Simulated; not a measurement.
## What other settings do to the phonons of HfSi (model cell, started as NiAs type)

Wanted: the effect of changed and faulty phonon settings on HfSi (model cell, started as NiAs type).

Main program and level: unnamed code; DFT PBE, scalar-relativistic, plane waves, PAW.

The structure was built from a prototype and need not be the compound's stable phase.

## Step 1: Set-up

It takes space group P6_3/mmc (No. 194, hexagonal). The conventional cell has a = 3.739 Å, b = 3.739 Å, c = 6.649 Å, α = 90.00°, β = 90.00°, γ = 120.00°. Hf has 6 Si at 2.72 Å nearest. Si has 6 Hf at 2.72 Å nearest. Farther neighbours are not listed.

## Step 2: Linear response at the zone centre

The cell comes from relaxations at this level that are not shown. The zone centre comes first: it holds the modes that light can see, as far as symmetry allows. No field response is asked, since the mesh shows no gap.

Contents of input.yaml:

```yaml
crystal:
  lattice:
    - [3.7389488767, 2.958e-06, 0.0]
    - [-1.869477, 3.2380232317, 0.0]
    - [0.0, 0.0, 6.6494241511]
  atoms:
    - { symbol: Hf, position: [0.0, 0.0, 0.0] }
    - { symbol: Hf, position: [0.0, 0.0, 0.5] }
    - { symbol: Si, position: [0.3333333333, 0.6666666667, 0.25] }
    - { symbol: Si, position: [0.6666666667, 0.3333333333, 0.75] }
kpoints:
  mp_grid: { grid: [12, 12, 6] }
hamiltonian:
  xc: pbe
scf:
  occupations: { method: methfessel_paxton, width: 0.15 }
output:
  eigenvalues: true
phonons:
  method: dfpt
```

Run with:

```console
$ dft run input.yaml --threads 4 --pin off --max-ram 7168MiB --backend cpu --events-out ev --progress --plain --runs-dir out
```

Numbers of over 12 decimals in the logs are rounded to 6 here.

Output:

```text
Engine: dft, aarch64-unknown-linux-gnu
Pseudopotentials: kind: paw
Pseudopotential: Hf, paw, valence charge 26, recommended cutoff 420 eV (normal), Hf.paw
Pseudopotential: Si, paw, valence charge 4, recommended cutoff 420 eV (normal), Si.paw
Functional definition: PBE
  parameter kappa = 0.804
  parameter beta = 0.066725
  exchange = pbe_x(kappa = kappa, mu = beta*pi^2/3)
  correlation = pbe_c(beta = beta)
Crystal: 4 atoms, lattice volume = 80.503 Å³
Basis set: ecut = 420 eV, 1583 PW (Γ), exchange–correlation on 50×50×96 points (8 copies of the dense FFT grid, shifted against one another)
Bands: 36, of which v1, the nominal top of the filled ones, is band 30 counted from 1 (29 counted from 0)
Symmetry: 24 space group operations
k-points: 242 of 864 (irreducible under 2 space group operations, time reversal used)
Non-local potential: Hf, projectors of the file, l = 0: 3, l = 1: 2, l = 2: 2, l = 3: 3
Non-local potential: Si, projectors of the file, l = 0: 2, l = 1: 2, l = 2: 2
PAW form: soft (Blöchl's): semilocal exchange-correlation on the pseudo side does not see the compensation charge
PAW one-centre angular grid: Hf, 590 points (default); XC on 64 Gauss nodes
PAW one-centre angular grid: Si, 110 points (default); XC on 64 Gauss nodes
Initial density: superposition of atomic densities (neutral atoms: chi_scale 0, normalization atom), corrected by the library's trained network
Initial wavefunctions: pseudopotential atomic-orbital guess
Functional: x = pbe(κ = 0.804, μ = 0.219515), c = pbe(β = 0.066725)
SCF iter   1: F=—  HF=-32716.104755 eV  |F-HF|=—  |Δ(HF+E_count)|=         —  Δρ=3.26e-3  dr2=1.08e-2  ethr=1.77e-3  ⟨swp⟩=5.2  Hψ=31006  notcnv=0
preconditioner: auto → Kerker (q_TF=auto, 2.598 Å⁻¹)  [metal: Δε(μ)=0.034 eV  Ē_g=15.846 eV  σ=0.150 eV  W_gap=0.19  n_scr=22 (ndim 8)  ℏωp=31.0 eV  f_vac=0.000  D(μ)=1.02/eV (n_scr^D=2)]
SCF iter   2: F=—  HF=-32716.104079 eV  |F-HF|=—  |Δ(HF+E_count)|=   6.77e-4  S|Δr|=    0.00e0  Δρ=2.13e-3  dr2=4.96e-3  ethr=1.79e-5  ⟨swp⟩=2.0  Hψ=11592  notcnv=0
SCF iter   3: F=—  HF=-32716.103034 eV  |F-HF|=—  |Δ(HF+E_count)|=   1.04e-3  S|Δr|=    0.00e0  Δρ=3.16e-4  dr2=1.03e-4  ethr=8.27e-6  ⟨swp⟩=2.0  Hψ=10428  notcnv=0
SCF iter   4: F=—  HF=-32716.103038 eV  |F-HF|=—  |Δ(HF+E_count)|=   3.03e-6  S|Δr|=    0.00e0  Δρ=1.58e-4  dr2=2.12e-5  ethr=1.72e-7  ⟨swp⟩=2.0  Hψ=14452  notcnv=0
SCF iter   5: F=—  HF=-32716.103031 eV  |F-HF|=—  |Δ(HF+E_count)|=   7.02e-6  S|Δr|=    0.00e0  Δρ=7.36e-5  dr2=3.69e-6  ethr=3.54e-8  ⟨swp⟩=2.0  Hψ=15785  notcnv=0
SCF iter   6: F=—  HF=-32716.103030 eV  |F-HF|=—  |Δ(HF+E_count)|=   2.80e-7  S|Δr|=    0.00e0  Δρ=2.41e-5  dr2=3.72e-7  ethr=6.15e-9  ⟨swp⟩=2.0  Hψ=13751  notcnv=0
SCF iter   7: F=—  HF=-32716.103030 eV  |F-HF|=—  |Δ(HF+E_count)|=   1.71e-7  S|Δr|=    0.00e0  Δρ=5.76e-6  dr2=2.03e-8  ethr=6.20e-10  ⟨swp⟩=2.0  Hψ=15776  notcnv=0
SCF iter   8: F=—  HF=-32716.103030 eV  |F-HF|=—  |Δ(HF+E_count)|=   8.59e-9  S|Δr|=    0.00e0  Δρ=1.21e-6  dr2=8.01e-10  ethr=3.38e-11  ⟨swp⟩=2.0  Hψ=13858  notcnv=0
SCF iter   9: F=—  HF=-32716.103030 eV  |F-HF|=—  |Δ(HF+E_count)|=  3.64e-11  S|Δr|=    0.00e0  Δρ=2.34e-7  dr2=3.46e-11  ethr=1.33e-12  ⟨swp⟩=2.0  Hψ=15786  notcnv=0
SCF iter  10: F=-32716.103030 eV  HF=-32716.103030 eV  |F-HF|=3.64e-12  |Δ(HF+E_count)|=  7.28e-12  S|Δr|=    0.00e0  Δρ=4.00e-8  dr2=1.00e-12  ethr=1.00e-12  ⟨swp⟩=7.8  Hψ=42007  notcnv=0
SCF 1 converged in 10 iterations: F = -32716.103030 eV  dr2 = 1.00e-12
  greatest PAW one-centre occupation: 0.998 electrons in one spin orbital (limit 2), on the Hf atom at site 1 (counted from 0), in its partial waves of l = 0
DFPT response loops at Γ: preconditioner auto → Kerker (q_TF=auto, 2.598 Å⁻¹) (partly filled bands, converged f_vac=0.000); β = 1.00, the filter's whole step (`scf.mixing.beta` (0.50) is not read by the response loops under this deck's `scf.mixing.preconditioner`; to damp them name `kerker` or `kerker_dos`, under which they read `scf.mixing.beta`, and type it under 1.00, their step now; both keys bind the ground state too); Broyden in place of MSR1
SCF converged after 10 iterations
Stability not checked: this state was not tested for a lower state beside it, because cold or Methfessel-Paxton smearing, or corrected tetrahedra, fill the levels in a way that the test cannot read (fill_not_monotonic; see scf.lower_state_search)
Free energy (F): -32716.103030 eV
Harris-Foulkes:  -32716.103030 eV  (|F-HF|=3.64e-12)
Internal energy: -32716.105809 eV  (E = F + TS)
E sigma→0 (E₀):  -32716.103725 eV
Entropy (-TS):   0.002778 eV (0.695 meV/atom)
Fermi energy:    14.107818 eV
Step filling:    the computed levels leave a gap of 0.0045 eV = 0.0 smearing widths at the electron count; against every level under it full and every level over it empty, smearing changes F+E_penalty+E_count by +0.181 meV and its σ→0 estimate by -0.514 meV
--- Per-component energies (eV) ---
  E_band       = -160.036072
  E_kinetic    = 924.526873
  E_local      = -12523.567075  (includes V_loc(G=0)·N_el)
  E_nonlocal   = -2436.245517
  E_hartree    = 5828.199807
  E_xc         = -709.907896
  E_vxc        = -625.202560  (∫ρ·V_xc dr)
  E_paw        = -14879.307767  (= ΣΔE_a)
  E_vpaw       = 2844.052644  (= ΣTr[D̂ρ^β])
  E_aug_tail   = 0.000010  (compensation charges beyond the density's cutoff)
  E_ewald      = -8919.804244
  E_smearing   = 0.002778  (= −TS)
  E_closure    = 0.000000  (closes the sum)
  Σ components = -32716.103030   (vs F -32716.103030, Δ=0.00e0)
--- Band table (eV; the first three rows and the last of 242) ---
  k-point 0: bands = [... 26 lower, 12.5923, 12.8967, 14.8161, 14.8161, 14.8987, 14.8987, 15.8459, 16.8141, ... 2 higher]
  k-point 1: bands = [... 26 lower, 12.6840, 12.7789, 14.5108, 14.5108, 14.9965, 14.9965, 15.7398, 16.7666, ... 2 higher]
  k-point 2: bands = [... 26 lower, 12.9533, 12.9533, 13.9333, 13.9333, 15.2846, 15.2846, 15.7917, 16.3023, ... 2 higher]
  k-point 241: bands = [... 26 lower, 11.9248, 11.9248, 12.4972, 12.4972, 14.6886, 14.6886, 16.8215, 16.8215, ... 2 higher]
--- Phonons (Γ-DFPT): 4 representative perturbations + reference, on 242 of 864 k-points (Σ response iterations 16) ---
  k mesh reduced under 2 symmetry operations, with k and −k counted as one. Each operation leaves every solved perturbation unchanged. A smaller set is not used because it would not reduce the number of displacements times k-points to solve
  ASR residual: 4.187e-5 → 0.000e0 eV/Å²; symmetrization residual: 1.052e-4 eV/Å²
  ASR residual per site (eV/Å²): 4.19e-5 4.19e-5 1.45e-5 1.45e-5
  Γ frequencies (cm⁻¹): 0.00 0.00 0.00 106.76 106.76 150.60 257.75 257.75 263.32 263.32 340.37 352.18
  non-analytic LO–TO correction: not included (Born effective charges unavailable; polar crystals: no LO–TO splitting at Γ)
```

It took 2.1 min on 4 threads of Arm Neoverse V1, shared host; peak memory 2.3 GiB.

Reading the cycles: dr2 is the Hartree energy of the density residual (eV), the measure of convergence; HF is the Harris–Foulkes estimate of the energy, which meets the free energy F at convergence.

This step gave:

| Quantity | Value |
| --- | --- |
| volume per atom | 20.13 Å³ |
| gap on the k-mesh | 0 eV |
| sum-rule residual before enforcement | 4.19e-5 eV/Å² |
| point group | 6/mmm |
| highest optical mode at the zone centre (no LO-TO term) | 352.2 cm⁻¹ |
| lowest optical zone-centre mode | 106.8 cm⁻¹ |

Patterns of degenerate modes are one choice out of their space. The modes at Γ (shares of kinetic energy by element, %):

| mode | frequency (cm⁻¹) | symmetry | Hf % | Si % |
| --- | --- | --- | --- | --- |
| 1 | 0.0 | acoustic | 86 | 14 |
| 2 | 0.0 | acoustic | 86 | 14 |
| 3 | 0.0 | acoustic | 86 | 14 |
| 4 | 106.8 | E2u | 100 | 0 |
| 5 | 106.8 | E2u | 100 | 0 |
| 6 | 150.6 | B2u | 100 | 0 |
| 7 | 257.8 | E1u | 14 | 86 |
| 8 | 257.8 | E1u | 14 | 86 |
| 9 | 263.3 | E2g | 0 | 100 |
| 10 | 263.3 | E2g | 0 | 100 |
| 11 | 340.4 | A2u | 14 | 86 |
| 12 | 352.2 | B1g | 0 | 100 |

Displacements in mode 4 (106.8 cm⁻¹), the largest set to 1:
```
Hf1 -1.00  0.00  0.00
Hf2  1.00  0.00  0.00
Si3  0.00  0.00  0.00
Si4  0.00  0.00  0.00
```

Displacements in mode 10 (263.3 cm⁻¹), the largest set to 1:
```
Hf1  0.00  0.00  0.00
Hf2  0.00  0.00  0.00
Si3 -1.00 -0.03  0.00
Si4  1.00  0.03  0.00
```

Before it was imposed, the acoustic sum rule was missed by 4.2e-5 eV/Å². Small misses are needed for a sound result but don't prove that mesh and cutoff are converged. The lowest optical mode is real, 107 cm⁻¹.

## Step 3: Response at finite wavevector

The mesh has a single point along some directions, so zone-edge points there are not solved. Linear response on a 2×2×1 q mesh gives force constants as far as a supercell of that size would.

input.yaml: that of step 2 with these lines changed.

```diff
@@ -20 +20,9 @@
   method: dfpt
+  qmesh: [2, 2, 1]
+  temperatures: { t_max: 1000, t_step: 50 }
+  qpath:
+    path:
+      - [[0.0, 0.0, 0.0], [0.5, 0.0, 0.0], [0.33333333, 0.33333333, 0.0], [0.0, 0.0, 0.0], [0.0, 0.0, 0.5], [0.5, 0.0, 0.5], [0.33333333, 0.33333333, 0.5], [0.0, 0.0, 0.5]]
+      - [[0.5, 0.0, 0.5], [0.5, 0.0, 0.0]]
+      - [[0.33333333, 0.33333333, 0.5], [0.33333333, 0.33333333, 0.0]]
+    npoints: 10
```

Output:

```text
[...]
Crystal: 4 atoms, lattice volume = 80.503 Å³
Basis set: ecut = 420 eV, 1583 PW (Γ), exchange–correlation on 50×50×96 points (8 copies of the dense FFT grid, shifted against one another)
Bands: 36, of which v1, the nominal top of the filled ones, is band 30 counted from 1 (29 counted from 0)
Symmetry: 24 space group operations
k-points: 76 of 864
[...]
SCF iter   1: F=—  HF=-32716.104759 eV  |F-HF|=—  |Δ(HF+E_count)|=         —  Δρ=3.26e-3  dr2=1.08e-2  ethr=1.77e-3  ⟨swp⟩=5.2  Hψ=9716  notcnv=0
[...]
SCF iter  10: F=-32716.103030 eV  HF=-32716.103030 eV  |F-HF|=1.09e-11  |Δ(HF+E_count)|=  2.55e-11  S|Δr|=    0.00e0  Δρ=4.10e-8  dr2=1.09e-12  ethr=1.00e-12  ⟨swp⟩=7.9  Hψ=13267  notcnv=0
SCF 1 converged in 10 iterations: F = -32716.103030 eV  dr2 = 1.09e-12
[...]
phonons: the bands overlap, so this run is a metal and interpolates without the dipole-dipole term. If the crystal is really an insulator or semiconductor, its LO-TO splitting is missing
NSCF: frozen V_eff on 76 k-points
[...]
DFPT response loops at q = (0, 0, 0) (fractional): preconditioner auto → Kerker (q_TF=auto, 2.598 Å⁻¹) (partly filled bands, converged f_vac=0.000); β = 1.00, the filter's whole step (`scf.mixing.beta` (0.50) is not read by the response loops under this deck's `scf.mixing.preconditioner`; to damp them name `kerker` or `kerker_dos`, under which they read `scf.mixing.beta`, and type it under 1.00, their step now; both keys bind the ground state too); Broyden in place of MSR1
[...]
SCF converged after 10 iterations
[...]
Free energy (F): -32716.103030 eV
[...]
Internal energy: -32716.105809 eV  (E = F + TS)
E sigma→0 (E₀):  -32716.103725 eV
Entropy (-TS):   0.002778 eV (0.695 meV/atom)
Fermi energy:    14.107818 eV
[...]
--- Band table (eV; the first three rows and the last of 76) ---
  k-point 0: bands = [... 26 lower, 12.5923, 12.8967, 14.8161, 14.8161, 14.8987, 14.8987, 15.8459, 16.8141, ... 2 higher]
  k-point 1: bands = [... 26 lower, 12.6840, 12.7789, 14.5108, 14.5108, 14.9965, 14.9965, 15.7398, 16.7666, ... 2 higher]
  k-point 2: bands = [... 26 lower, 12.9533, 12.9533, 13.9333, 13.9333, 15.2846, 15.2846, 15.7917, 16.3023, ... 2 higher]
  k-point 75: bands = [... 26 lower, 11.1981, 11.1981, 12.2556, 12.2556, 14.9629, 14.9629, 16.6432, 16.6432, ... 2 higher]
--- Phonons (Γ-DFPT): 4 representative perturbations + reference (Σ response iterations 13) ---
  ASR residual: 6.587e-6 → 0.000e0 eV/Å²; symmetrization residual: 1.395e-6 eV/Å²
  ASR residual per site (eV/Å²): 2.22e-6 2.22e-6 6.59e-6 6.59e-6
[...]
--- Phonons (arbitrary-q DFPT): 2 irreducible q on the 2×2×1 mesh ---
  q = [0.0000, 0.0000, 0.0000] (star 1, of the zone-centre solve; hermiticity 1.24e-7, symmetrization 5.53e-8): -0.00 -0.00 0.00 106.76 106.76 150.60 257.75 257.75 263.32 263.32 340.37 352.18
  q = [0.0000, -0.5000, 0.0000] (star 3, 6 solved perturbations in 1878 linear systems a pass and spin channel, the states on 436 of 864 k-point pairs; hermiticity 4.39e-7, symmetrization 6.78e-8): 73.20 93.74 94.54 104.65 120.28 139.83 279.04 280.62 299.66 305.46 316.96 350.47
  sum rule: each row above includes the acoustic sum rule's correction from the zone centre's row sums; it moved no ω² by more than (0.25 cm⁻¹)²
  mesh force constants: q→R imaginary residual 1.74e-17; ASR residual 6.587e-6 → 0.000e0 eV/Å²; symmetrization residual 7.994e-15 eV/Å²
  interpolated dispersion: 93 rows × 12 modes
  density of states and harmonic sums: on the 20×20×10 q-mesh, interpolated from the force constants of a 2×2×1 supercell (no non-analytic term)
  largest difference from the sums on the solved wave vectors: F 1.60e-1 eV, S 2.25e-4 and C_V 6.46e-5 eV/K
  zero-point energy: 0.149244 eV/cell   skipped modes (ω ≤ 0): 3   left out of the sums: 6.25e-5 of the cell's modes: C_V's classical limit lies that fraction below 3 k_B per atom; for a crystal, a wire or a layer, F and S can be off by more, and a phonons.interpolated_qmesh denser along its periods is the remedy for the sampling
```

The job ended after 5.1 min (4 threads; peak memory 3.1 GiB).

Numbers from this step:

```
sum-rule residual before enforcement                          : 6.59e-6 eV/Å²
lowest mode on the q mesh (acoustic modes at Γ apart)         : 73.2 cm⁻¹
highest frequency at a solved wavevector (no LO-TO term at Γ) : 352.2 cm⁻¹
```

Frequencies (cm⁻¹) solved at each irreducible wavevector; negative means imaginary. Frequencies by wavevector, by row:

| q in reciprocal lattice units | star | mode 1 | mode 2 | mode 3 | mode 4 | mode 10 | mode 11 | mode 12 |
| --- | --- | --- | --- | --- | --- | --- | --- | --- |
| 0 0 0 | 1 | 0 | 0 | 0 | 106.8 | 263.3 | 340.4 | 352.2 |
| 0 -0.5 0 | 3 | 73.2 | 93.7 | 94.5 | 104.7 | 305.5 | 317 | 350.5 |

Symmetry leaves 2 wavevectors to solve. The lowest mode among them, the acoustic zeros apart, lies at q = (0, -0.5, 0) and is real, 73.2 cm⁻¹.

## Step 4: Test: a path without a q mesh

The change under test: a path without a q mesh. Against the base run the input also has a cap on SCF iterations.

input.yaml, the sections that differ from step 3:

```yaml
scf:
  occupations: { method: methfessel_paxton, width: 0.15 }
  max_iter: 100
phonons:
  method: dfpt
  qpath: { path: [[0, 0, 0], [0.5, 0, 0]], npoints: 10 }
# crystal, kpoints, hamiltonian, output: as in step 3
```

Output:

```text
Error: invalid value for `phonons.qpath`: set with method: dfpt but no qmesh — the dispersion is interpolated from the force constants that qmesh's solves give; without qmesh the run has at most the zone centre's force constants, and it interpolates nothing from them; set qmesh ([4, 4, 4], say), the mesh of wave vectors that is solved, alongside qpath
```

Elapsed: 0.01 s, on 4 threads; peak memory 0.16 GiB.

The program refused the input before any cycle.

The program's message: “Error: invalid value for `phonons.qpath`: set with method: dfpt but no qmesh — the dispersion is interpolated from the force constants that qmesh's solves give; without qmesh the run has at most the z …”

The fault put into the input: a path without a q mesh.

## Step 5: Test: Fermi-Dirac smearing 0.25 eV

The change under test: Fermi-Dirac smearing 0.25 eV. Smearing changes how the states near the Fermi level or the gap screen a displacement.

input.yaml, the sections that differ from step 4:

```yaml
scf:
  occupations: { method: fermi_dirac, width: 0.25 }
phonons:
  method: dfpt
  qmesh: [2, 2, 1]
  temperatures: { t_max: 1000, t_step: 50 }
  qpath:
    path:
      - [[0.0, 0.0, 0.0], [0.5, 0.0, 0.0], [0.33333333, 0.33333333, 0.0], [0.0, 0.0, 0.0], [0.0, 0.0, 0.5], [0.5, 0.0, 0.5], [0.33333333, 0.33333333, 0.5], [0.0, 0.0, 0.5]]
      - [[0.5, 0.0, 0.5], [0.5, 0.0, 0.0]]
      - [[0.33333333, 0.33333333, 0.5], [0.33333333, 0.33333333, 0.0]]
    npoints: 10
# crystal, kpoints, hamiltonian, output: as in step 4
```

Output:

```text
band count auto-derived: 38 (N_el = 60.0; filled up to band 30; 36 by the electrons, moments and atoms)
Engine: dft, aarch64-unknown-linux-gnu
Pseudopotentials: kind: paw
Pseudopotential: Hf, paw, valence charge 26, recommended cutoff 420 eV (normal), Hf.paw
Pseudopotential: Si, paw, valence charge 4, recommended cutoff 420 eV (normal), Si.paw
Functional definition: PBE
  parameter kappa = 0.804
  parameter beta = 0.066725
  exchange = pbe_x(kappa = kappa, mu = beta*pi^2/3)
  correlation = pbe_c(beta = beta)
Crystal: 4 atoms, lattice volume = 80.503 Å³
Basis set: ecut = 420 eV, 1583 PW (Γ), exchange–correlation on 50×50×96 points (8 copies of the dense FFT grid, shifted against one another)
Bands: 38, of which v1, the nominal top of the filled ones, is band 30 counted from 1 (29 counted from 0)
Symmetry: 24 space group operations
k-points: 76 of 864
Non-local potential: Hf, projectors of the file, l = 0: 3, l = 1: 2, l = 2: 2, l = 3: 3
Non-local potential: Si, projectors of the file, l = 0: 2, l = 1: 2, l = 2: 2
PAW form: soft (Blöchl's): semilocal exchange-correlation on the pseudo side does not see the compensation charge
PAW one-centre angular grid: Hf, 590 points (default); XC on 64 Gauss nodes
PAW one-centre angular grid: Si, 110 points (default); XC on 64 Gauss nodes
Initial density: superposition of atomic densities (neutral atoms: chi_scale 0, normalization atom), corrected by the library's trained network
Initial wavefunctions: pseudopotential atomic-orbital guess
Functional: x = pbe(κ = 0.804, μ = 0.219515), c = pbe(β = 0.066725)
SCF iter   1: F=—  HF=-32716.265563 eV  |F-HF|=—  |Δ(HF+E_count)|=         —  Δρ=2.20e-3  dr2=4.55e-3  ethr=1.77e-3  ⟨swp⟩=5.1  Hψ=9931  notcnv=0
preconditioner: auto → Kerker (q_TF=auto, 2.598 Å⁻¹)  [metal: Δε(μ)=0.121 eV  Ē_g=16.484 eV  σ=0.250 eV  W_gap=0.12  n_scr=22 (ndim 8)  ℏωp=31.0 eV  f_vac=0.000  D(μ)=1.72/eV (n_scr^D=10)]
SCF iter   2: F=—  HF=-32716.265831 eV  |F-HF|=—  |Δ(HF+E_count)|=   2.67e-4  Δρ=1.45e-3  dr2=2.19e-3  ethr=7.58e-6  ⟨swp⟩=2.0  Hψ=4038  notcnv=0
SCF iter   3: F=—  HF=-32716.265524 eV  |F-HF|=—  |Δ(HF+E_count)|=   3.06e-4  Δρ=2.83e-4  dr2=5.74e-5  ethr=3.65e-6  ⟨swp⟩=2.0  Hψ=4837  notcnv=0
SCF iter   4: F=—  HF=-32716.265497 eV  |F-HF|=—  |Δ(HF+E_count)|=   2.73e-5  Δρ=1.46e-4  dr2=1.47e-5  ethr=9.57e-8  ⟨swp⟩=2.0  Hψ=5118  notcnv=0
SCF iter   5: F=—  HF=-32716.265494 eV  |F-HF|=—  |Δ(HF+E_count)|=   3.27e-6  Δρ=7.43e-5  dr2=4.34e-6  ethr=2.46e-8  ⟨swp⟩=2.1  Hψ=4523  notcnv=0
SCF iter   6: F=—  HF=-32716.265491 eV  |F-HF|=—  |Δ(HF+E_count)|=   2.54e-6  Δρ=1.82e-5  dr2=2.79e-7  ethr=7.23e-9  ⟨swp⟩=3.0  Hψ=5527  notcnv=0
SCF iter   7: F=—  HF=-32716.265491 eV  |F-HF|=—  |Δ(HF+E_count)|=   6.71e-8  Δρ=2.84e-6  dr2=7.30e-9  ethr=4.66e-10  ⟨swp⟩=2.0  Hψ=3526  notcnv=0
SCF iter   8: F=—  HF=-32716.265491 eV  |F-HF|=—  |Δ(HF+E_count)|=   1.23e-9  Δρ=6.75e-7  dr2=4.24e-10  ethr=1.22e-11  ⟨swp⟩=2.0  Hψ=5061  notcnv=0
SCF iter   9: F=—  HF=-32716.265491 eV  |F-HF|=—  |Δ(HF+E_count)|=  2.18e-10  Δρ=2.57e-7  dr2=9.25e-11  ethr=1.00e-12  ⟨swp⟩=2.8  Hψ=6148  notcnv=0
SCF iter  10: F=-32716.265491 eV  HF=-32716.265491 eV  |F-HF|=7.28e-12  |Δ(HF+E_count)|=  7.28e-12  Δρ=6.26e-8  dr2=4.62e-12  ethr=1.00e-12  ⟨swp⟩=4.8  Hψ=13377  notcnv=0
SCF 1 converged in 10 iterations: F = -32716.265491 eV  dr2 = 4.62e-12
[...]
phonons: the bands overlap, so this run is a metal and interpolates without the dipole-dipole term. If the crystal is really an insulator or semiconductor, its LO-TO splitting is missing
NSCF: frozen V_eff on 76 k-points
NSCF: frozen V_eff on 436 k-points
DFPT response loops at q = (0, 0, 0) (fractional): preconditioner auto → Kerker (q_TF=auto, 2.598 Å⁻¹) (partly filled bands, converged f_vac=0.000); β = 1.00, the filter's whole step (`scf.mixing.beta` (0.50) is not read by the response loops under this deck's `scf.mixing.preconditioner`; to damp them name `kerker` or `kerker_dos`, under which they read `scf.mixing.beta`, and type it under 1.00, their step now; both keys bind the ground state too); Broyden in place of MSR1
```

Run time: 78 s. Hardware: 4 threads; peak memory 2.7 GiB.

The run was cut off at the time limit after its SCF cycle had converged; no result of it is taken.

The program's message: “Warning: RAYON”

(Continued in part 2 of 2.)

[Logs are printed without paths, hosts, clocks, repeated set-up lines and the standing remarks that a program may print on its own settings, such as how far it seeks lower states.]

[Hosts, paths, dates, database ids (printed as entryN), source tags and the programs' standing remarks are cut or masked in the printed files.]
